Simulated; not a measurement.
# WTe2/WTe2/WTe2 (multilayer of trigonal-prismatic sheets): band gap by G0W0 on PBEsol, part 2 of 2

How far does one-shot GW move the PBEsol gap of WTe2/WTe2/WTe2 (multilayer of trigonal-prismatic sheets)?

PBEsol, then G0W0 on it, plane waves, PAW. Known limits of the many-body steps: not at the basis limit; coarse mesh for a sheet; no spin-orbit coupling.

So far. Step 2 (The PBEsol band structure): The gap is indirect, with the least direct gap 0.47 eV higher.

## 3. The quasiparticle correction

G0W0 replaces the xc potential by the self-energy, built once from these orbitals. Only a window of levels is corrected, while the sums run over the empty bands that the input names.

This step: G0W0 on PBEsol, plane waves, PAW.

input.yaml reads:

```yaml
crystal:
  lattice:
    - [3.4405640781, 0.0, 0.0]
    - [-1.720282039, 2.979615895, 0.0]
    - [0.0, 0.0, 57.3]
  atoms:
    - { symbol: W, position: [0.3333333333, 0.6666666667, 0.3832128411] }
    - { symbol: Te, position: [0.6666666667, 0.3333333333, 0.4151189316] }
    - { symbol: Te, position: [0.6666666667, 0.3333333333, 0.3513639983] }
    - { symbol: W, position: [0.6666666667, 0.3333333333, 0.5] }
    - { symbol: Te, position: [0.3333333333, 0.6666666667, 0.5318395953] }
    - { symbol: Te, position: [0.3333333333, 0.6666666667, 0.4681604047] }
    - { symbol: W, position: [0.3333333333, 0.6666666667, 0.6167871589] }
    - { symbol: Te, position: [0.6666666667, 0.3333333333, 0.6486360017] }
    - { symbol: Te, position: [0.6666666667, 0.3333333333, 0.5848810684] }
  periodic: [true, true, false]
kpoints:
  mp_grid: { grid: [9, 9, 1] }
hamiltonian:
  xc: pbesol
scf:
  occupations: { method: fixed }
  convergence: { dr2_threshold: 1.0e-10 }
gw:
  n_empty_bands: 781
  ecut_chi: 70.0
  qp_bands: [v3, c3]
  qp_kpoints: band_edges
  screening: { model: contour_deformation }
```

Command:

```bash
dft run input.yaml --threads 3 --pin off --max-ram 92160MiB --backend cuda --events-out ev --progress --plain --runs-dir out --devices 1 --max-vram 13GiB
```

Numbers of over 12 decimals in the logs are rounded to 6 here.

Log:

```text
GPUs: using 1 of 1 available (devices: 1).
[...]
GPU FFT provider: cuFFT
GPU libraries: cuBLAS 13.8.2, cuFFT 12.4.0, cuSOLVER 12.3.4
Crystal: 9 atoms, lattice volume = 587.414 Å³
Basis set: ecut = 420 eV, 11435 PW (Γ)
Bands: 83, of which v1, the nominal top of the filled ones, is band 69 counted from 1 (68 counted from 0)
Symmetry: 12 space group operations
[...]
k-points: 12 of 81 (time reversal used)
[...]
GPU buffer pool allocated for 221184 grid points (all kernels)
[...]
SCF iter   1: F=—  HF=-72179.359179 eV  |F-HF|=—  |Δ(HF+E_count)|=         —  Δρ=2.93e-3  dr2=7.11e-2  ethr=1.77e-3  ⟨swp⟩=7.2  Hψ=4517  notcnv=0  defer=131
[...]
SCF iter  13: F=-72179.359290 eV  HF=-72179.359290 eV  |F-HF|=6.84e-10  |Δ(HF+E_count)|=   1.02e-9  Δρ=4.87e-8  dr2=5.64e-11  ethr=1.00e-12  ⟨swp⟩=21.2  Hψ=7166  notcnv=0
SCF 1 converged in 13 iterations: F = -72179.359290 eV  dr2 = 5.64e-11
[...]
NSCF: frozen V_eff on 12 k-points
the band table was solved once the SCF had ended and its energy, with any forces and stress, was formed, with the checks that follow a solve (5374 applications of the Hamiltonian). They found nothing against the state; the energy, forces and stress were not computed again (output.eigenvalues in the input reference)
[...]
WARN: eigensolver did not converge (k=0): 2 band(s) unlocked after 6 eigensolves, warm-restarted (20 sweeps on the last) at ethr=1.55e-11 eV (storage-precision floor; scheduled 1.00e-12 eV) (lowest unlocked band 853, counted from 0; max residual 2.31e-4 eV among the unlocked bands, 2.31e-4 eV over every band; other slots of this pass that fall short are told together in one closing line; warning suppressed until the next SCF loop or pass starts)
G₀W₀ screening: q 1/12
[... further progress lines ...]
[...]
SCF converged after 13 iterations
Free energy (F): -72179.359290 eV
[...]
Internal energy: -72179.359290 eV  (E = F + TS)
E sigma→0 (E₀):  -72179.359290 eV
Fermi energy:    -4.518360 eV
[...]
--- Band table (eV; the first three rows and the last of 12) ---
  k-point 0: bands = [... 65 lower, -5.4337, -5.4337, -4.6030, -4.5184, -1.4421 (-1.4421°), -1.4421 (-1.4421°), -1.3882 (-1.3882°), -1.3882 (-1.3882°), ... 10 higher]
  k-point 1: bands = [... 65 lower, -5.5219, -5.5208, -4.7354, -4.6631, -1.9853, -1.9430, -1.9208, -1.9055, ... 10 higher]
  k-point 2: bands = [... 65 lower, -5.7816, -5.7260, -5.4879, -5.4094, -3.0794, -2.8917, -2.6429, -2.3659, ... 10 higher]
  k-point 11: bands = [... 65 lower, -6.6055, -4.9638, -4.7868, -4.5856, -3.3930, -3.3347, -3.3209, -3.3200, ... 10 higher]
  ° read free of the cell's end (the report's vacuum.weakly_bound_levels)
--- G₀W₀: contour deformation, 7 samples at zero and on the imaginary axis and 2 off it, 81 q-points, 781 empty bands' worth ---
  eigenvalues of the whole cell's RPA ε∞ on this k-mesh (on a slab, of 1 + 4πα/V) = 1.3236, 7.4502, 7.4502; static W/v taken at q = 0 is 0.256597
  band pass: the eigensolver left bands unlocked in 1 slot; of largest residual, k=0: 1 band unlocked, the lowest band 854 (counted from 1), max residual 2.31e-4 eV over all its bands; `*` marks the rows of those k-points, and any row can be off: every row's sums read bands of every k-point
  bands read: the sum over 850 bands ends inside a degenerate multiplet in 1 slot, whose members it reads at an even weight; the widest, k=0: bands 850 to 851 (counted from 1) at 1/2 each
  gw.qp_kpoints: band_edges: 10 of 12 stored k-points solved, in 1 pass; an edge of the gap read off the rows below is read off those points alone
    valence top: of the k-points left out ik 5 came nearest to being solved in a further pass, in band 69 (counted from 1, as in the quasiparticle table): it holds the edge there only if its correction is more favourable than any solved in that band by at least 0.518 eV; those differ by 0.189 eV
    conduction bottom: of the k-points left out ik 2 came nearest to being solved in a further pass, in band 70 (counted from 1, as in the quasiparticle table): it holds the edge there only if its correction is more favourable than any solved in that band by at least 0.584 eV; those differ by 0.129 eV
    ik  band        ε_KS         Σx   Σc(E_QP)       V_xc       Z   E_QP_lin       E_QP  E_QP is
     0    67     -5.4337   -19.7649     1.0013   -18.8849  0.7411    -5.3128    -5.3125  root *
     0    68     -4.6030   -17.6055     0.6767   -16.9446  0.7568    -4.5873    -4.5873  root *
     0    69     -4.5184   -18.4440     0.3967   -18.1718  0.7474    -4.3941    -4.3938  root *
     0    70     -1.4421   -12.7847    -3.8163   -17.0650  0.7431    -0.9714    -0.9782  root *
     0    71     -1.4421   -12.7847    -3.8163   -17.0650  0.7431    -0.9714    -0.9782  root *
     0    72     -1.3882   -12.7723    -3.8363   -17.0612  0.7362    -0.9297    -0.9358  root *
     1    67     -5.5208   -17.9450     1.1554   -16.7484  0.7427    -5.5620    -5.5620  root
     1    68     -4.7354   -18.3056     0.5605   -17.8400  0.7479    -4.6406    -4.6404  root
     1    69     -4.6631   -17.4302     0.7817   -16.6361  0.7611    -4.6755    -4.6755  root
     1    70     -1.9853   -12.6826    -3.8129   -16.9326  0.7355    -1.5413    -1.5481  root
     1    71     -1.9430   -12.6482    -3.7924   -16.9141  0.7398    -1.4618    -1.4696  root
     1    72     -1.9208   -12.7320    -3.8028   -16.9976  0.7386    -1.4505    -1.4581  root
     3    67     -5.4521   -17.6544     1.2117   -16.3967  0.7477    -5.4980    -5.4979  root
     3    68     -5.3157   -17.8615     1.1270   -16.7022  0.7447    -5.3480    -5.3480  root
     3    69     -5.2266   -18.0139     1.0499   -16.9584  0.7476    -5.2323    -5.2323  root
     3    70     -3.2046   -13.6044    -3.7064   -17.7634  0.7400    -2.7468    -2.7520  root
     3    71     -3.0015   -13.4388    -3.7805   -17.6788  0.7359    -2.5357    -2.5421  root
     3    72     -2.7473   -13.4303    -3.8737   -17.7659  0.7359    -2.2791    -2.2854  root
     4    67     -5.2614   -16.6731     1.1581   -15.4057  0.7599    -5.3710    -5.3708  root
     4    68     -5.0470   -16.8678     1.0671   -15.7065  0.7581    -5.1413    -5.1411  root
     4    69     -4.8813   -17.0411     0.9819   -15.9952  0.7625    -4.9454    -4.9453  root
     4    70     -2.7917   -13.5515    -3.9760   -17.9931  0.7328    -2.3196    -2.3262  root
     4    71     -2.7155   -15.9876    -4.1445   -20.6757  0.7165    -2.1620    -2.1719  root
     4    72     -2.6700   -15.9115    -4.1466   -20.6064  0.7133    -2.1110    -2.1218  root
     6    67     -5.4040   -18.4271     1.0370   -17.4355  0.7325    -5.3587    -5.3586  root
     6    68     -5.2875   -18.4990     0.9856   -17.5553  0.7333    -5.2457    -5.2457  root
     6    69     -5.2218   -18.5368     0.9346   -17.6576  0.7379    -5.1664    -5.1663  root
     6    70     -3.6012   -13.1853    -3.2487   -16.8378  0.7507    -3.1942    -3.1974  root
     6    71     -3.3101   -13.1635    -3.3944   -16.9882  0.7460    -2.8754    -2.8797  root
     6    72     -2.9906   -13.2423    -3.6235   -17.3117  0.7427    -2.5394    -2.5448  root
     7    67     -5.2835   -17.1798     0.9131   -16.2504  0.7430    -5.2998    -5.2998  root
     7    68     -5.1488   -17.3640     0.8749   -16.4759  0.7415    -5.1620    -5.1620  root
     7    69     -5.0460   -17.4990     0.8273   -16.6781  0.7463    -5.0396    -5.0396  root
     7    70     -3.3547   -13.9826    -3.5457   -17.9799  0.7411    -2.8986    -2.9032  root
     7    71     -3.0927   -13.8270    -3.6570   -17.9437  0.7368    -2.6272    -2.6330  root
     7    72     -2.7456   -14.0748    -3.8592   -18.4065  0.7306    -2.2664    -2.2732  root
     8    67     -5.3149   -16.2776     0.8739   -15.3407  0.7464    -5.3780    -5.3779  root
     8    68     -5.0785   -16.7526     0.7985   -15.9138  0.7447    -5.1188    -5.1187  root
     8    69     -4.9032   -17.1243     0.7090   -16.4146  0.7490    -4.9039    -4.9039  root
     8    70     -2.8032   -15.3920    -4.0548   -19.9646  0.7208    -2.2771    -2.2856  root
     8    71     -2.7196   -15.4522    -4.1075   -20.0850  0.7157    -2.1847    -2.1943  root
     8    72     -2.6483   -15.2573    -4.1847   -19.9551  0.7171    -2.1257    -2.1352  root
     9    67     -5.2967   -17.7464     0.8103   -16.9847  0.7334    -5.2482    -5.2481  root
     9    68     -5.1737   -17.8503     0.7650   -17.1305  0.7326    -5.1286    -5.1285  root
     9    69     -5.0758   -17.9053     0.7151   -17.2483  0.7378    -5.0176    -5.0176  root
     9    70     -3.6825   -13.5634    -3.2269   -17.1978  0.7488    -3.2718    -3.2750  root
     9    71     -3.3460   -13.4912    -3.3775   -17.2964  0.7458    -2.9141    -2.9183  root
     9    72     -2.8823   -13.4457    -3.6468   -17.5418  0.7398    -2.4272    -2.4330  root
    10    67     -5.2056   -16.8842     0.6276   -16.2781  0.7370    -5.1841    -5.1841  root
    10    68     -5.0231   -17.1959     0.5285   -16.7058  0.7349    -4.9848    -4.9847  root
    10    69     -4.8636   -17.4918     0.4111   -17.1572  0.7384    -4.7871    -4.7870  root
    10    70     -3.1764   -14.5468    -3.6601   -18.6744  0.7348    -2.7033    -2.7090  root
    10    71     -3.1287   -12.9356    -3.5264   -16.8824  0.7511    -2.7040    -2.7082  root
    10    72     -2.9269   -14.3689    -3.8078   -18.6591  0.7298    -2.4375    -2.4446  root
    11    67     -4.9638   -16.8710     0.4119   -16.4946  0.7385    -4.9283    -4.9283  root
    11    68     -4.7868   -17.1264     0.2822   -16.8983  0.7360    -4.7328    -4.7328  root
    11    69     -4.5856   -17.5869     0.1457   -17.5486  0.7379    -4.4783    -4.4781  root
    11    70     -3.3930   -12.4004    -3.3601   -16.1491  0.7579    -3.0014    -3.0044  root
    11    71     -3.3347   -15.0074    -3.6821   -19.1950  0.7343    -2.8233    -2.8292  root
    11    72     -3.3209   -15.0050    -3.6919   -19.2138  0.7286    -2.7974    -2.8041  root
```

Wall time 3.4 min (1 × NVIDIA H100 80GB HBM3 (shared by 6 runs) with 3 threads of AMD EPYC 7R13 (Zen 3), shared host); peak memory 4.8 GiB.

This step gave:

- bands summed: 850
- plane waves in the screening matrix: 817
- q-points in the mesh: 81
- G0W0 gap on the mesh: 1.119 eV
- k of the valence top: 0, 0, 0
- k of the conduction bottom: 0.2222, 0.2222, 0
- starting gap on the mesh: 0.8358 eV
- Z at the valence top: 0.7474
- Z at the conduction bottom: 0.7488
- least direct G0W0 gap on the computed points: 1.474 eV

The gap on the mesh goes from 0.84 eV to 1.12 eV, a correction of +0.28 eV. Between the two edge states, bare exchange in place of the xc potential would open the gap by 3.91 eV, and correlation takes back 3.62 eV. The start differs from the 0.72 eV found before because this mesh misses an edge.

Limits: finite bands, cutoff and mesh; coarse mesh for a sheet; no spin-orbit coupling. v1 is the top filled band, c1 the lowest empty one. The levels before and after the correction (eV, zero at the valence-band top of each column):

```csv
,conduction bottom,valence top
Kohn-Sham,0.84,0.00
G0W0,1.12,0.00
```

```csv
,level,occupation,energy (eV)
Kohn-Sham,Γ v3,2,-0.915
Kohn-Sham,Γ v2,2,-0.085
Kohn-Sham,Γ v1,2,0.000
Kohn-Sham,Γ c1-c2,0,3.076
Kohn-Sham,Γ c3,0,3.130
Kohn-Sham,(0.222 0.222 0) v3,2,-0.778
Kohn-Sham,(0.222 0.222 0) v2,2,-0.655
Kohn-Sham,(0.222 0.222 0) v1,2,-0.557
Kohn-Sham,(0.222 0.222 0) c1,0,0.836
Kohn-Sham,(0.222 0.222 0) c2,0,1.172
Kohn-Sham,(0.222 0.222 0) c3,0,1.636
G0W0,Γ v3,2,-0.919
G0W0,Γ v2,2,-0.194
G0W0,Γ v1,2,0.000
G0W0,Γ c1-c2,0,3.416
G0W0,Γ c3,0,3.458
G0W0,(0.222 0.222 0) v3,2,-0.854
G0W0,(0.222 0.222 0) v2,2,-0.735
G0W0,(0.222 0.222 0) v1,2,-0.624
G0W0,(0.222 0.222 0) c1,0,1.119
G0W0,(0.222 0.222 0) c2,0,1.475
G0W0,(0.222 0.222 0) c3,0,1.961
```

How the two edges are built up, in eV (the quasiparticle level is the starting level plus Σx plus Σc less Vxc):

```csv
run,edge,start,Σx,Σc,Vxc,Z,QP
G0W0,valence top,-4.52,-18.44,0.40,-18.17,0.75,-4.39
G0W0,conduction bottom,-3.68,-13.56,-3.23,-17.20,0.75,-3.27
```

The mesh misses an edge: the PBEsol gap is 0.84 eV on it and 0.72 eV over path and its own mesh together. Taking the shift of +0.28 eV as rigid gives 1.01 eV for the zone.

## 4. What spin-orbit coupling does to the gap

The many-body steps leave out spin-orbit coupling, so its effect is taken from a two-component run, with twice the bands.

This step: DFT, PBEsol with spin-orbit coupling, plane waves, PAW.

input.yaml, the sections that differ from step 3:

```yaml
kpoints:
  mp_grid: { grid: [6, 6, 1] }
  band_path:
    path:
      - [0.0, 0.0, 0.0]
      - [0.5, 0.0, 0.0]
      - [0.3333333333, 0.3333333333, 0.0]
      - [0.2, 0.2, 0.0]
    npoints: 1
scf:
  occupations: { method: fermi_dirac, width: 0.02 }
  n_extra_bands: 14
magnetization:
  noncollinear: true
  spin_orbit: true
output:
  eigenvalues: true
# crystal, hamiltonian: as in step 3
# gw: removed
```

Log:

```text
[...]
GPUs: using 1 of 1 available (devices: 1).
[...]
non-collinear run that drives no moment, with spin-orbit: no starting moment large enough to seed its density (crystal.atoms[].spin), no starting occupations that ask for one, no magnetisation constraint and no magnetic field, so the semilocal B_xc is pinned to zero
[...]
GPU FFT provider: cuFFT
GPU libraries: cuBLAS 13.8.2, cuFFT 12.4.0, cuSOLVER 12.3.4
Crystal: 9 atoms, lattice volume = 587.414 Å³
Basis set: ecut = 420 eV, 11435 PW (Γ)
Bands: 152, of which v1, the nominal top of the filled ones, is band 138 counted from 1 (137 counted from 0)
Symmetry: 12 space group operations + 12 with time reversal
[...]
k-points: 7 of 36 (time reversal used)
Projection manifold: j_resolved (fully-relativistic pseudo-atomic orbitals)
[...]
GPU buffer pool allocated for 221184 grid points (all kernels)
[...]
SCF iter   1: F=—  HF=-72269.101161 eV  |F-HF|=—  |Δ(HF+E_count)|=         —  Δρ=1.88e-2  dr2=8.77e0  dr2_m=0.00e0 (ungated)  ethr=3.10e-3  |M|=0.00e0 ∫|m|=0.00e0 μB  |m|>n=0.0e0 m-floor=0.0e0 τ_xc=0.0e0  β_m=0.30  ⟨swp⟩=11.1  Hψ=6928  notcnv=0
[...]
spin=Noncollinear: Resta preconditioning applied to the charge; magnetization (m_x, m_y, m_z) channels mix plain (no charge-response kernel on spin).
SCF iter   2: F=—  HF=-72267.960589 eV  |F-HF|=—  |Δ(HF+E_count)|=    1.14e0  Δρ=1.26e-2  dr2=1.37e0  dr2_m=0.00e0 (ungated)  ethr=3.10e-3  |M|=0.00e0 ∫|m|=0.00e0 μB  |m|>n=0.0e0 m-floor=0.0e0 τ_xc=0.0e0  β_m=0.38  ⟨swp⟩=3.4  Hψ=1631  notcnv=0  defer=49
[...]
SCF iter  13: F=-72267.594878 eV  HF=-72267.594878 eV  |F-HF|=4.71e-9  |Δ(HF+E_count)|=   1.09e-8  Δρ=7.84e-7  dr2=1.12e-8  dr2_m=0.00e0 (ungated)  ethr=7.25e-11  |M|=0.00e0 ∫|m|=0.00e0 μB  |m|>n=0.0e0 m-floor=0.0e0 τ_xc=0.0e0  ⟨swp⟩=3.3  Hψ=2187  notcnv=0
SCF 1 converged in 13 iterations: F = -72267.594878 eV  dr2 = 1.12e-8
[...]
concurrent solve slots: 2 of 3 are kept, ahead of what memory takes: no pass of the eigensolver takes more rounds on 2
[...]
SCF converged after 13 iterations
Magnetization: |M| = 0.0000 μB,  M = (+0.0000, +0.0000, +0.0000) μB
Absolute magnetization: 0.0000 μB (∫|m|)
  site 0: m = (+0.0000, +0.0000, +0.0000) μB, |m| = 0.0000 μB  (R = 1.11 Å)
  site 1: m = (+0.0000, +0.0000, +0.0000) μB, |m| = 0.0000 μB  (R = 1.11 Å)
  site 2: m = (+0.0000, +0.0000, +0.0000) μB, |m| = 0.0000 μB  (R = 1.11 Å)
  site 3: m = (+0.0000, +0.0000, +0.0000) μB, |m| = 0.0000 μB  (R = 1.11 Å)
  site 4: m = (+0.0000, +0.0000, +0.0000) μB, |m| = 0.0000 μB  (R = 1.11 Å)
  site 5: m = (+0.0000, +0.0000, +0.0000) μB, |m| = 0.0000 μB  (R = 1.11 Å)
  site 6: m = (+0.0000, +0.0000, +0.0000) μB, |m| = 0.0000 μB  (R = 1.11 Å)
  site 7: m = (+0.0000, +0.0000, +0.0000) μB, |m| = 0.0000 μB  (R = 1.11 Å)
  site 8: m = (+0.0000, +0.0000, +0.0000) μB, |m| = 0.0000 μB  (R = 1.11 Å)
Free energy (F): -72267.594878 eV
[...]
Internal energy: -72267.594878 eV  (E = F + TS)
E sigma→0 (E₀):  -72267.594878 eV
Fermi energy:    -4.037151 eV
[...]
--- Band table (eV; the first three rows and the last of 7) ---
  k-point 0: bands = [... 134 lower, -4.5403, -4.5403, -4.3911, -4.3911, -1.7898 (-1.7898°), -1.7898 (-1.7898°), -1.7182 (-1.7182°), -1.7182 (-1.7182°), ... 10 higher]
  k-point 1: bands = [... 134 lower, -4.9762, -4.9762, -4.9255, -4.9255, -2.5915, -2.5915, -2.4656, -2.4656, ... 10 higher]
  k-point 2: bands = [... 134 lower, -5.2361, -5.2361, -5.1472, -5.1472, -3.1718, -3.1718, -2.9784, -2.9784, ... 10 higher]
  k-point 6: bands = [... 134 lower, -4.9668, -4.5430, -4.4805, -4.4117, -3.5349, -3.5160, -3.3960, -3.3141, ... 10 higher]
  ° read free of the cell's end (the report's vacuum.weakly_bound_levels)
```

Elapsed: 16 s, on 1 × NVIDIA H100 80GB HBM3 (shared by 6 runs) with 3 threads; peak memory 1.3 GiB; 12 s of CPU time.

This step gave:

* gap: 0.6055 eV
* valence top at: Γ
* conduction bottom at: k = (0.200, 0.200, 0.000)
* least direct gap: 0.8768 eV
* cell height: 57.3 Å
* thickness between outer atoms: 17.03 Å
* ionisation potential (top face): 4.391 eV
* electron affinity (top face): 3.786 eV

The gap stands −0.12 eV against PBEsol.

With spin-orbit coupling the PBEsol gap goes from 0.724 eV to 0.606 eV, a change of −0.118 eV, read at the same corners and edge points and on the mesh. Added to the G0W0 gap, 1.007 eV (1.119 eV on the mesh, less 0.112 eV for edges off it), it gives 0.888 eV.

## 5. Summary of results

```json
{
  "PBEsol gap": "0.72 eV, indirect",
  "G0W0 gap on the mesh": "1.12 eV, from k = Γ to k = (0.222, 0.222, 0.000)",
  "G0W0 gap over the zone (rigid shift)": "1.01 eV",
  "with the spin-orbit change": "0.89 eV",
  "GW settings": "9×9×1 mesh, 781 empty bands, screening to 70 eV",
  "known limits": "not at the basis limit; coarse mesh for a sheet"
}
```

In words: The correction moves the gap on the mesh from 0.84 eV to 1.12 eV (+0.28 eV): the valence edge shifts by +0.12 eV and the conduction edge by +0.41 eV on the run's own scale; in a sheet such absolute shifts are far from their band limit. Z is 0.75 and 0.75 at the edges, as usual for well-defined quasiparticles. The GW step took 3.4 min, about 24 times the 8.5 s of the PBEsol step. The run is at finite bands, cutoff and mesh; with a second rung (381 bands and 38 eV gave 1.05 eV, 850 bands and 70 eV 1.12 eV), a line in one over the bands estimates the limit at 1.17 eV on this mesh. The mesh in the plane is coarse for a sheet; gap and any exciton binding can still move on denser ones.

[Paths, hosts, dates, memory and timing lines, banners, echoed tables and standing remarks are left out of the program output.]

[Logs are printed without paths, hosts, clocks, repeated set-up lines and the standing remarks that a program may print on its own settings, such as how far it seeks lower states.]

[Runs of the session that timed out or met a known fault of the program may be left out.]

[Cells called generated may have been cut or substituted from an entry of the Crystallography Open Database or the Materials Project.]

[Hosts, paths, dates, database ids (printed as entryN), source tags and the programs' standing remarks are cut or masked in the printed files.]
